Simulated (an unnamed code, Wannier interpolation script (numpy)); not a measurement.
# 1T ReFI monolayer: anisotropy of the anomalous Hall effect, part 2 of 2

The moments of 1T ReFI monolayer are set along different axes. Does the Hall vector follow them, and does its size change?

unnamed code; PBE, plane waves, spinors with spin–orbit coupling; Wannier interpolation.

So far, magnetization (μB): step 3 (relaxation, PBE) 1.000; step 4 (SCF on spinors, the unnamed code, PBE spin-orbit norm-conserving) 0.837.

### 7. Interpolation on dense meshes

Level of this step: Wannier interpolation of PBE plane-wave DFT on spinors with spin-orbit coupling, norm-conserving fully relativistic potentials; rigid bands, intrinsic parts; majority spin along the axis (Wannier interpolation script (numpy)).

The Berry curvature peaks sharply where spin–orbit coupling splits states near the Fermi energy, so the sum is repeated on finer meshes, and a temperature smooths the occupation step.

A script picks the subspace from the projections, lowers the spread by a short descent, and takes spin and orbital operators from the orthonormalised projections. Pairs of states closer than 0.02 eV are damped in the spin and orbital sums (the key broadening serves the optics alone). Meshes are rounded to multiples of the Wannier mesh, and the results are averaged over the point group, which imposes its zeros and equalities. The tops of the windows are set anew from the energies on the Wannier mesh. The cell holds 15.9 Å along the normal, vacuum included. Logs give S/cm of that cell; tables and results give the sheet's conductance, and components with a current or field along the normal have no meaning. The axis is that of the majority spin, which the programs print as a positive magnetization.

File berry.in:

```
seed = w
model = projections
fermi_energy = 0.65447
temperature = 300
threads = 4
electrons = 21
moments = -0.000 0.000 0.592  0.000 -0.000 0.049  0.000 0.000 0.011
meshes = 52 52 1  108 108 1  164 164 1
reduce_mesh = true
outer_window = -23.16 10.27
frozen_window = -23.16 2.90
subspace_iterations = 15
spread_steps = 150
start = atomic
broadening = 0.1
plane = -0.5 -0.5 -0.0  1 0 0  0 1 0
plane_points = 61
node_window = 0.2
node_mesh = 14
tight_binding_limit = true
bands_file = bands.tsv
path = 0 0 0  0.5 0 0  0.33333333 0.33333333 0  0 0 0
check_window = 1.5
```

Launch:

```sh
$ python berry.py berry.in
```

Numbers of over 12 decimals in the logs are rounded to 6 here.

The program printed:

```text
Wannier interpolation of Berry-phase quantities

 bands 56, functions 28, k-points 16 (4 4 1), neighbours 8
 states in the outer window: 44 to 47; frozen: 26 to 26
 subspace: Omega_I = 32.1532 A^2 after 15 iterations; least singular value of the projections 4.73e-01; spread descent 150 steps; share on the trial orbitals 0.9786
 total spread 38.1498 A^2
   n      centre (A)                     spread (A^2)
   1    0.0001    0.0017    8.7365     2.6215
   2    0.0001   -0.0004    8.7164     2.7720
   3    0.0006   -0.0465    7.9405     1.6155
   4    0.0006   -0.0532    7.9145     1.7253
   5   -0.0009    0.0487    8.0096     1.5457
   6   -0.0006    0.0523    8.0000     1.6028
[...]
sums are averaged over 6 operations of the point group (3 with time reversal)
 Fermi level of the model for 21 electrons at 300 K: 0.6564 eV (+2 meV from the typed one)

 bands on the path within 1.5 eV of the Fermi level: miss against the run's own, r.m.s. 17.0 meV, largest 89 meV (670 levels)
 model ready after 3 s

 anomalous Hall conductivity at the Fermi level (S/cm)
   mesh            T = 0: yz          zx          xy    |  T: yz          zx          xy       seconds   points summed
   52   52    1          0.0         0.0      -244.8  |         0.0         0.0      -234.8       1.0      2704
  108  108    1          0.0         0.0      -237.6  |         0.0         0.0      -230.2       0.9      2176
  164  164    1          0.0         0.0      -239.9  |         0.0         0.0      -232.6       1.8      4816
 mesh 52 52 1: spin Hall z:xy x:yz y:zx    -130.2      -9.8     -15.3; orbital    -137.8     -73.4      37.6; Nernst   0.000   0.000  -0.754
 mesh 108 108 1: spin Hall z:xy x:yz y:zx    -127.3      -9.8     -15.5; orbital    -149.1     -73.3      35.5; Nernst   0.000   0.000  -0.717
 mesh 164 164 1: spin Hall z:xy x:yz y:zx    -127.4      -9.8     -15.5; orbital    -149.5     -73.3      35.6; Nernst   0.000   0.000  -0.764
 without the off-diagonal position elements, mesh 108 108 1, at T:         0.0         0.0      -225.3
 largest part removed by the averaging on the shifted mesh 52 52 1 (noise of model and mesh): ahc 0, shc 14, ohc 24

 at the Fermi level, T = 300 K: states below 21.000, density of states 2.628 /eV a cell
 anomalous Nernst conductivity yz zx xy (A/(m K)):     0.000     0.000    -0.764
 plasma energies xx yy zz (eV):    1.270    1.270    0.000
 spin moment of the model (muB):    0.000    0.000    0.840
 orbital moment about the atoms (muB):   0.0000   0.0000   0.2194
 spin Hall conductivity ((hbar/e) S/cm); rows current, columns field
   x       -11.2        0.0        0.0
             0.0       11.2       -9.8
             0.0       15.5        0.0
   y         0.0       11.2        9.8
            11.2        0.0        0.0
           -15.5        0.0        0.0
   z         0.0     -127.4        0.0
           127.4        0.0        0.0
             0.0        0.0        0.0
 orbital (atom-centred) Hall conductivity ((hbar/e) S/cm); rows current, columns field
   x        46.3        0.0        0.0
             0.0      -46.3      -73.3
             0.0      -35.6        0.0
   y         0.0      -46.3       73.3
           -46.3        0.0        0.0
            35.6        0.0        0.0
   z         0.0     -149.5        0.0
           149.5        0.0        0.0
             0.0        0.0        0.0
 Berry curvature dipole D_ab:   0.0000  -0.0026   0.0000   0.0026   0.0000   0.0000   0.0000   0.0000   0.0000

[...]
curvature map on 61 x 61 points: largest |Omega| x y z (A^2)        1.5        1.6       63.7

 touching points of neighbouring bands within 0.2 eV: 0 found (0 s; the search isn't exhaustive)
    k (fractional)              lower band  E-EF (eV)  Chern number

 done after 9 s
```

It took 9.2 s on 4 threads of Arm Neoverse V2, shared host; peak memory 0.12 GiB; 22 s of CPU time.

The model follows the run's bands within 1.5 eV of the Fermi energy to 17 meV r.m.s. and 89 meV at worst, inside the 50 and 400 meV that were set as limits.

On the meshes from coarse to fine the Hall conductance at 300 K reads -0.966, -0.947 and -0.957 e²/h. The last step changes it by about 1 %, so at the Fermi energy the sum has settled for this model.

On the meshes from coarse to fine the spin Hall component z:xy at 300 K reads -0.536, -0.524 and -0.524 (hbar/e) e²/h. The last step changes it by under 1 %, so at the Fermi energy the sum has settled for this model.

T = 300 K, mesh [164, 164, 1]. Anomalous Hall conductivity, xy against shift of the Fermi energy, zero at the neutral filling:

shift of the Fermi energy (eV), anomalous Hall conductivity, xy (e²/h) and a bar from the least value:
```
    -1.50       0.12 #######################
    -1.40       0.28 #########################
    -1.30      -0.06 ####################
    -1.20      -1.09 ####
    -1.10      -1.31 
    -1.00      -0.21 ##################
    -0.90      -0.34 ################
    -0.80      -0.84 ########
    -0.65      -0.85 ########
    -0.55      -1.32 
    -0.45      -1.16 ###
    -0.35      -0.09 ####################
    -0.25      -0.38 ###############
    -0.15      -0.85 ########
    -0.05      -1.11 ###
     0.00      -0.96 ######
     0.05      -0.69 ##########
     0.15      -0.09 ####################
     0.25       0.04 ######################
     0.35       0.07 ######################
     0.45       0.09 #######################
     0.55       0.03 #####################
     0.65       0.00 #####################
     0.80       0.00 #####################
     0.90       0.03 #####################
     1.00       0.09 #######################
     1.10      -0.41 ##############
     1.20      -0.18 ##################
     1.30       0.08 ######################
     1.40       0.56 ##############################
     1.50       0.44 ############################
```

T = 300 K, mesh [164, 164, 1]. Table of spin Hall conductivity, z:xy by shift of the Fermi energy, zero at the neutral filling:

shift of the Fermi energy (eV), spin Hall conductivity, z:xy ((hbar/e) e²/h) and a bar from the least value:
```
    -1.50     -0.038 ################
    -1.40     -0.094 ###############
    -1.30      0.044 ##################
    -1.20      0.476 ###########################
    -1.10      0.646 ##############################
    -1.00     -0.125 ##############
    -0.90     -0.541 ######
    -0.80     -0.830 
    -0.65     -0.402 #########
    -0.55     -0.067 ################
    -0.45     -0.096 ###############
    -0.35     -0.326 ##########
    -0.25     -0.498 #######
    -0.15     -0.683 ###
    -0.05     -0.667 ###
     0.00     -0.524 ######
     0.05     -0.361 ##########
     0.15     -0.002 #################
     0.25      0.057 ##################
     0.35      0.002 #################
     0.45     -0.010 #################
     0.55     -0.038 ################
     0.65     -0.051 ################
     0.80     -0.051 ################
     0.90     -0.052 ################
     1.00     -0.080 ###############
     1.10      0.120 ###################
     1.20      0.324 #######################
     1.30      0.383 #########################
     1.40      0.600 #############################
     1.50      0.513 ###########################
```

### 8. The state with spin–orbit coupling, the unnamed code

The moments are set along another axis, and the chain is run anew.

Starting order: parallel moments, majority spin along (1.00, 0.00, 0.00).

File input.yaml:

```yaml
crystal:
  lattice:
    - [3.7101517794, 0.0, 0.0]
    - [-1.8550758897, 3.2130856928, 0.0]
    - [0.0, 0.0, 15.94]
  atoms:
    - { symbol: Re, position: [0.0, 0.0, 0.5063509366], spin: 2.0, spin_axis: [1.0, 0.0, 0.0] }
    - { symbol: F, position: [0.3333333333, 0.6666666667, 0.5771455655] }
    - { symbol: I, position: [0.6666666667, 0.3333333333, 0.416503498] }
kpoints:
  mp_grid: { grid: [7, 7, 1] }
  band_path:
    path:
      - [0.0, 0.0, 0.0]
      - [0.5, 0.0, 0.0]
      - [0.3333333333, 0.3333333333, 0.0]
      - [0.0, 0.0, 0.0]
    npoints: 15
scf:
  occupations: { method: fermi_dirac, width: 0.05 }
  n_extra_bands: 9
  max_iter: 120
hamiltonian:
  xc: pbe
  pseudopotentials: { kind: nc_fr }
magnetization:
  noncollinear: true
  spin_orbit: true
basis:
  ecutwfc: 910.0
output:
  write_bands: true
  eigenvalues: true
checkpoint:
  write: ck
```

Launch:

```sh
$ dft run input.yaml --threads 4 --pin off --max-ram 10240MiB --backend cpu --events-out ev --progress --plain --runs-dir out
```

The program printed:

```text
[...]
Crystal: 3 atoms, lattice volume = 190.021 Å³
Basis set: ecut = 910 eV, 11761 PW (Γ)
Bands: 38, of which v1, the nominal top of the filled ones, is band 29 counted from 1 (28 counted from 0)
Symmetry: 2 space group operations
[...]
k-points: 28 of 49
Projection manifold: j_resolved (fully-relativistic pseudo-atomic orbitals)
[...]
k-point 0: bands = [... 25 lower, -0.7613, -0.3874, -0.3164, 0.0191, 0.3647, 2.1133, 2.2487, 2.6684, ... 5 higher]
  k-point 1: bands = [... 25 lower, -0.5228, -0.3314, -0.1079, 0.1686, 0.4165, 1.8239, 2.3148, 2.5563, ... 5 higher]
  k-point 2: bands = [... 25 lower, -0.5167, -0.1290, 0.2686, 0.3899, 0.5632, 1.4325, 1.9886, 2.4764, ... 5 higher]
  k-point 27: bands = [... 25 lower, -0.2124, -0.0652, 0.1253, 0.4461, 0.9762, 1.6387, 2.0754, 2.2103, ... 5 higher]
[key lines of the parts left out:]
SCF converged after 18 iterations
Magnetization: |M| = 0.8372 μB,  M = (+0.8372, -0.0000, -0.0000) μB
Free energy (F): -3386.152199 eV
Fermi energy:    0.669580 eV
```

Wall time 2.1 min (4 threads); peak memory 2.3 GiB.

Numbers from this step:

* Fermi energy: 0.6696 eV
* magnetization: 0.8372 μB

The run ends ferromagnetic, in the typed pattern.

### 9. The Wannier set

The Wannier step is made anew for this run.

Trial orbitals: Re 6s, Re 5d, F 2s, F 2p, I 5s and I 5p (28 spinor functions). The windows are counted from the Fermi energy of the run before: outer to 10.0 eV above it, frozen to 1.8 eV.

input.yaml, the sections that differ from step 8:

```yaml
kpoints:
  mp_grid: { grid: [7, 7, 1] }
checkpoint:
  read: ck
  post_process_only: true
output:
  wannier:
    kmesh: [4, 4, 1]
    projections:
      - { species: Re, l: s, shell: 6 }
      - { species: Re, l: d, shell: 5 }
      - { species: F, l: s, shell: 2 }
      - { species: F, l: p, shell: 2 }
      - { species: I, l: s, shell: 5 }
      - { species: I, l: p, shell: 5 }
    seedname: w
    disentanglement:
      window: [-23.16, 10.67]
      frozen_window: [-23.16, 2.48]
      conv_tol: 1.0e-07
      mix: 0.5
    minimise: true
    conv_tol: 1.0e-05
    max_iter: 1500
    write_tb: true
    ahc: { kmesh: [16, 16, 1], sigma_tolerance_s_per_cm: 25.0 }
# crystal, scf, hamiltonian, magnetization, basis: as in step 8
```

The program printed:

```text
[...]
Crystal: 3 atoms, lattice volume = 190.021 Å³
Basis set: ecut = 910 eV, 11761 PW (Γ)
Bands: 38, of which v1, the nominal top of the filled ones, is band 29 counted from 1 (28 counted from 0)
Symmetry: 2 space group operations
[...]
k-points: 28 of 49
Projection manifold: j_resolved (fully-relativistic pseudo-atomic orbitals)
[...]
WARN: <dir> 36 periodic images of 36 elements of H(R) lie 4.88e-4 to 1.95e-3 Å beyond their element's nearest image, near the 9.77e-4 Å window within which an element is shared among its images; whether they share it moves the interpolated H(k) by 4.5e-2 eV (Frobenius norm, root mean square over the Brillouin zone); at the model's own mesh points H(k) does not change
[key lines of the parts left out:]
Magnetization: |M| = 0.8372 μB,  M = (+0.8372, +0.0000, -0.0000) μB
Free energy (F): -3386.152199 eV
Fermi energy:    0.669580 eV
```

The job ended after 1.8 min (4 threads; peak memory 1.7 GiB).

Numbers from this step:

```yaml
gauge_invariant_spread: 31.29 Å²
total_spread: 36.98 Å²
line_searches_of_the_spread: 44
subspace_iterations: 71
mean_miss_of_frozen_states_between_mesh_points: 0.007902 eV
```

The run warns that some states missed the solver's threshold; the test on the path below shows whether that reached the model.

### 10. Interpolation on dense meshes

The script again builds its own model from the overlaps and sums it.

File berry.in:

```
seed = w
model = projections
fermi_energy = 0.66958
temperature = 300
threads = 4
electrons = 21
moments = 0.594 -0.000 0.000  0.048 -0.000 0.000  0.011 0.000 0.000
meshes = 52 52 1  108 108 1  164 164 1
reduce_mesh = true
outer_window = -23.16 10.28
frozen_window = -23.16 2.86
subspace_iterations = 15
spread_steps = 150
start = atomic
broadening = 0.05
plane = -0.5 -0.5 -0.0  1 0 0  0 1 0
plane_points = 61
node_window = 0.2
node_mesh = 14
tight_binding_limit = true
bands_file = bands.tsv
path = 0 0 0  0.5 0 0  0.33333333 0.33333333 0  0 0 0
check_window = 1.5
```

Launch:

```sh
$ python berry.py berry.in
```

The program printed:

```text
Wannier interpolation of Berry-phase quantities

 bands 56, functions 28, k-points 16 (4 4 1), neighbours 8
 states in the outer window: 44 to 47; frozen: 25 to 26
 subspace: Omega_I = 32.1319 A^2 after 15 iterations; least singular value of the projections 4.74e-01; spread descent 150 steps; share on the trial orbitals 0.9787
 total spread 38.0511 A^2
   n      centre (A)                     spread (A^2)
   1    0.0018   -0.0008    8.7254     2.6948
   2   -0.0018   -0.0008    8.7254     2.6948
   3   -0.0020   -0.0472    7.9169     1.6731
   4    0.0020   -0.0472    7.9169     1.6731
   5    0.0097    0.0490    8.0084     1.5745
   6   -0.0097    0.0490    8.0084     1.5745
[...]
sums are averaged over 2 operations of the point group (0 with time reversal)
 Fermi level of the model for 21 electrons at 300 K: 0.6733 eV (+4 meV from the typed one)

 bands on the path within 1.5 eV of the Fermi level: miss against the run's own, r.m.s. 22.6 meV, largest 182 meV (673 levels)
 model ready after 3 s

 anomalous Hall conductivity at the Fermi level (S/cm)
   mesh            T = 0: yz          zx          xy    |  T: yz          zx          xy       seconds   points summed
   52   52    1        -10.0         0.0         0.0  |        -9.7         0.0         0.0       1.0      2704
  108  108    1        -10.0         0.0         0.0  |        -9.7         0.0         0.0       2.2      6048
  164  164    1         -9.9         0.0         0.0  |        -9.7         0.0         0.0       4.8     13776
 mesh 52 52 1: spin Hall z:xy x:yz y:zx     -74.4     -10.1     -12.0; orbital    -271.4     -70.6      55.0; Nernst  -0.014   0.000   0.000
 mesh 108 108 1: spin Hall z:xy x:yz y:zx     -74.4     -10.1     -12.0; orbital    -271.4     -70.6      55.1; Nernst  -0.014   0.000   0.000
 mesh 164 164 1: spin Hall z:xy x:yz y:zx     -74.4     -10.1     -12.0; orbital    -271.3     -70.6      55.1; Nernst  -0.014   0.000   0.000
 without the off-diagonal position elements, mesh 108 108 1, at T:        -1.7         0.0         0.0
 largest part removed by the averaging on the shifted mesh 52 52 1 (noise of model and mesh): ahc 0, shc 0, ohc 0

 at the Fermi level, T = 300 K: states below 21.000, density of states 2.053 /eV a cell
 anomalous Nernst conductivity yz zx xy (A/(m K)):    -0.014     0.000     0.000
 plasma energies xx yy zz (eV):    1.256    1.295    0.000
 spin moment of the model (muB):    0.844    0.000    0.000
 orbital moment about the atoms (muB):   0.1860   0.0000   0.0000
 spin Hall conductivity ((hbar/e) S/cm); rows current, columns field
   x       -18.2        0.0        0.0
             0.0      -38.3      -10.1
             0.0       11.9        0.0
   y         0.0       -9.7        9.3
            13.5        0.0        0.0
           -12.0        0.0        0.0
   z         0.0      -74.4        0.1
            88.6        0.0        0.0
            -2.1        0.0        0.0
 orbital (atom-centred) Hall conductivity ((hbar/e) S/cm); rows current, columns field
   x       132.1        0.0        0.0
             0.0     -137.0      -70.6
             0.0      -29.6        0.0
   y         0.0     -183.5       71.2
          -106.9        0.0        0.0
            55.1        0.0        0.0
   z         0.0     -271.3        1.7
           348.6        0.0        0.0
           -39.0        0.0        0.0
 Berry curvature dipole D_ab:   0.0000  -0.0023   0.0119   0.0019   0.0000   0.0000   0.0000   0.0000   0.0000

[...]
curvature map on 61 x 61 points: largest |Omega| x y z (A^2)        1.5        1.5       65.9

 touching points of neighbouring bands within 0.2 eV: 0 found (0 s; the search isn't exhaustive)
    k (fractional)              lower band  E-EF (eV)  Chern number

 done after 15 s
```

Run time: 15 s. Hardware: 4 threads; peak memory 0.12 GiB.

The model follows the run's bands within 1.5 eV of the Fermi energy to 23 meV r.m.s. and 182 meV at worst, inside the 50 and 400 meV that were set as limits.

The magnetic point group allows no Hall current in the plane, so the Hall and Nernst sums vanish at every filling.

### 11. The runs together

```csv
run,"Hall conductance, xy (e²/h)","Nernst conductance, xy (nA/K)","miss along the path near the Fermi energy, r.m.s. (eV)",core-minutes
"spin along (0.00, 0.00, 1.00)",-0.957,-1.22,0.0170,9.4
"spin along (1.00, 0.00, 0.00)",0,0,0.0226,17
```

### 12. Results

| Item | Value |
| --- | --- |
| Hall conductance, xy, spin along (0.00, 0.00, 1.00) | -0.957 e²/h, in doubt |
| Hall conductance, xy, spin along (1.00, 0.00, 0.00) | 0 e²/h |

What this shows: The sheet's Hall conductance is -0.957 e²/h with the spin along the normal and 0 e²/h with it in the plane, where the symmetry of this direction forbids it at every filling. In doubt for spin along (0.00, 0.00, 1.00): the Hall value (on a common mesh another Wannier model of this state gives -0.694 against -0.947 for one component). Some of the Wannier steps also ran the program's own minimisation, which adds to their cost and isn't used in the sums. The free energy is lowest for spin along (1.00, 0.00, 0.00), by 12 meV a cell; on these meshes that difference is a rough guide at best. Only the intrinsic part is computed; wherever there are carriers, scattering adds side-jump and skew parts of either sign. The typed magnetic state was kept; it was not shown to be the lowest, and a real sample may order otherwise. Without a Hubbard U, semilocal functionals describe the d shells of such compounds poorly.

[Logs and program files are shortened in this print: banners, set-up blocks, solver, clock and traceback lines can be left out without a mark of their own.]

[Logs are printed without paths, hosts, clocks, repeated set-up lines and the standing remarks that a program may print on its own settings, such as how far it seeks lower states.]

[Hosts, paths, dates, database ids (printed as entryN), source tags and the programs' standing remarks are cut or masked in the printed files.]

[Where a cell is said to come from a database of computed structures, the database is the Materials Project.]

[Lattice constants of own cells that a recipe calls measured were typed without a cited source.]
